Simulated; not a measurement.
# Ir(111) + 3 layers Zn(0001) / 4.0 Å vacuum / Ir(111) under bias, part 2 of 2

What do a few layers of another metal do to the tunnel current? Case: Ir(111) + 3 layers Zn(0001) / 4.0 Å vacuum / Ir(111).

unnamed code; plane-wave DFT, PBE, PAW files; density and current solved under bias between two reservoirs (Landauer), atoms on ideal sites; PAW set soft_1.

So far: The starting structure; Current against voltage.

## 2. Current against voltage (continued)

Electrostatic potential energy in the ca plane at fractional y = 0.667, with atoms of Ir and Zn within 0.2 Å of it. With pseudopotentials it is smooth inside the atoms' cores, unlike the true potential.

Ten even steps from '0' (-54 eV) to '9' (22 eV), each cell a mean:
```
88999755689755689988999976789999999998678999
88999755689855689988999976789999999998678999
66789876799876789865689987899987789998789999
11379988999988898621269999999974358999999999
00158999999999998300048999999841026999999999
00158999999999998300048999999841026999999999
11379988999988898521269999999963247999999999
55789877899877789865689988899987679999889999
```
Columns run along c (16.0 Å, from fractional 0.32 to 0.55 of the cell; values clipped at the 3rd and 97th percentile), rows up along a (2.7 Å). Atoms in or near the plane, at fractional coordinates: Ir at (0.32, 0.33), Ir at (0.42, 0.33), Zn at (0.49, 0.33).

Valence density in the ca plane at fractional y = 0.667, with atoms of Ir and Zn within 0.2 Å of it. It is the smooth field of the valence electrons, not physical close to the nuclei.

Ten steps, logarithmic in the rise over the least value, from '0' (0 e/Å³) to '9' (27 e/Å³), each cell a mean:
```
22111244322244321122211112210001110011221000
22111244322244321122211122210001110011221000
44321233221233221234321112110012211011211000
66531122211122212466531111110124531101110000
77642111111111112577752111100148962100110000
77642111111111112577752111100148962100110000
66531122111122212466631111100125642101110000
44321233211233221234321111110012221001111000
```
Columns run along c (16.0 Å, from fractional 0.32 to 0.55 of the cell), rows up along a (2.7 Å). Atoms in or near the plane, at fractional coordinates: Ir at (0.32, 0.33), Ir at (0.42, 0.33), Zn at (0.49, 0.33).

The biased cycles converged, and the potential of a lead differs from one period to the next by at most 37 meV, within some hundredths of an eV as wanted.

By hand: at 1 V the transmission averages 0.166 per spin between −V/2 and V/2, so I ≈ G0 T V = 7.748×10⁻⁵ S × 0.166 × 1 V = 1.3e-5 A, against 1.3e-5 A from the program's sum.

## 3. Differences of the sweep

This step: plane-wave DFT, PBE, PAW files; density and current solved under bias between two reservoirs (Landauer), differences of the sweep; PAW set soft_1.

dI/dV by differences against bias:

| bias (V) | dI/dV by differences (G0 a cell) |
| --- | --- |
| -0.750 | 0.186 |
| -0.250 | 0.181 |
| 0.250 | 0.164 |
| 0.750 | 0.166 |

Rectification, by row:

| \|V\| (V) | I(+V) / \|I(-V)\| |
| --- | --- |
| 0.5 | 0.9048 |
| 1 | 0.8979 |

## 4. The same junction, with changed settings

The same run once more with an input made wrong on purpose.

This step: plane-wave DFT, PBE, PAW files; density and current solved under bias between two reservoirs (Landauer), atoms on ideal sites; changed: output.current_voltage.leads = [[18, 19], [4, 5]].

input.yaml

```yaml
crystal:
  lattice:
    - [2.7148657757, 0.0, 0.0]
    - [-1.3574328878, 2.3511427296, 0.0]
    - [0.0, 0.0, 69.3993301442]
  atoms:
    - { symbol: Ir, position: [0.0, 0.0, 0.1008655269] }
    - { symbol: Ir, position: [0.3333333333, 0.6666666667, 0.1328064493] }
    - { symbol: Ir, position: [0.6666666667, 0.3333333333, 0.1647473718] }
    - { symbol: Ir, position: [0.0, 0.0, 0.1966882943] }
    - { symbol: Ir, position: [0.3333333333, 0.6666666667, 0.2286292168] }
    - { symbol: Ir, position: [0.6666666667, 0.3333333333, 0.2605701392] }
    - { symbol: Ir, position: [0.0, 0.0, 0.2925110617] }
    - { symbol: Ir, position: [0.3333333333, 0.6666666667, 0.3244519842] }
    - { symbol: Ir, position: [0.6666666667, 0.3333333333, 0.3563929066] }
    - { symbol: Ir, position: [0.0, 0.0, 0.3883338291] }
    - { symbol: Ir, position: [0.3333333333, 0.6666666667, 0.4202747516] }
    - { symbol: Zn, position: [0.6666666667, 0.3333333333, 0.4534137311] }
    - { symbol: Zn, position: [0.3333333333, 0.6666666667, 0.4877507678] }
    - { symbol: Zn, position: [0.6666666667, 0.3333333333, 0.5220878045] }
    - { symbol: Ir, position: [0.0, 0.0, 0.5797252484] }
    - { symbol: Ir, position: [0.3333333333, 0.6666666667, 0.6116661709] }
    - { symbol: Ir, position: [0.6666666667, 0.3333333333, 0.6436070934] }
    - { symbol: Ir, position: [0.0, 0.0, 0.6755480158] }
    - { symbol: Ir, position: [0.3333333333, 0.6666666667, 0.7074889383] }
    - { symbol: Ir, position: [0.6666666667, 0.3333333333, 0.7394298608] }
    - { symbol: Ir, position: [0.0, 0.0, 0.7713707832] }
    - { symbol: Ir, position: [0.3333333333, 0.6666666667, 0.8033117057] }
    - { symbol: Ir, position: [0.6666666667, 0.3333333333, 0.8352526282] }
    - { symbol: Ir, position: [0.0, 0.0, 0.8671935507] }
    - { symbol: Ir, position: [0.3333333333, 0.6666666667, 0.8991344731] }
kpoints:
  mp_grid: { grid: [8, 8, 1] }
hamiltonian:
  xc: pbe
  pseudopotentials: { kind: paw, paw: { folder: soft_1 } }
scf:
  occupations: { method: fermi_dirac, width: 0.1 }
  max_iter: 80
output:
  current_voltage:
    leads: [[18, 19], [4, 5]]
    bias: [0.5, -0.5, 1.0, -1.0]
    kmesh: [24, 24]
    de: 0.036
    electrode_ends: [13, 14]
  write_potential: true
  write_density: true
  volumetric_format: npy
```

Launch:

```
dft run input.yaml --threads 4 --pin off --max-ram 15360MiB --backend cpu --events-out ev --progress --plain --runs-dir out
```

Numbers of over 12 decimals in the logs are rounded to 6 here.

What it wrote:

```text
Error: inconsistent input (output.current_voltage, crystal): the cell leaves 4.000 Å of vacuum along the normal of its first two vectors, and 10 Å are needed to part the ends of the two leads (14 Å serve well). It is the widest gap over the second lead that is listed
```

It took 0.58 s on 4 threads of Arm Neoverse V1, shared host; peak memory 0.066 GiB.

The input was rejected at the start.

The program's message: “Error: inconsistent input (output.current_voltage, crystal): the cell leaves 4.000 Å of vacuum along the normal of its first two vectors, and 10 Å are needed to part the ends of the two leads (14 Å se …”

The change that led to it: output.current_voltage.leads = [[18, 19], [4, 5]].

## 5. What came out

```
conductance at 0 V        : 2.1e14 S/m²
current density at -1 V   : -2.23e14 A/m²
current density at -0.5 V : -1.10e14 A/m²
current density at 0.5 V  : 9.93e13 A/m²
current density at 1 V    : 2.00e14 A/m²
voltage drop at 1 V       : 0.929 V
```

The junction passes 2.0e14 A/m² at 1 V and has a conductance of 2.1e14 S/m² at 0 V. With 0.17 G0 per surface cell the junction lies between tunnelling and contact. 92.9 % of the bias falls between the cuts in the two leads at 1 V, the rest at the reservoirs. From 0.5 to 1 V in size, I/V changes by a factor of 1.0 on the positive branch (near linear) and 1.0 on the negative one (near linear). At ±1 V the current is 1.1 times larger when the upper lead has the higher Fermi level, and the half mesh gives the same sense (1.2). On every other k-point the current differs by up to 10 % (at 0.5 V), so the mesh isn't converged. Spin-orbit coupling is left out, which matters for Ir. Zn(0001) is stretched by 1.9 % in plane to fit Ir(111), at its own atomic volume.

[Logs are printed without paths, hosts, clocks, repeated set-up lines and the standing remarks that a program may print on its own settings, such as how far it seeks lower states.]

[Hosts, paths, dates, database ids (printed as entryN), source tags and the programs' standing remarks are cut or masked in the printed files.]
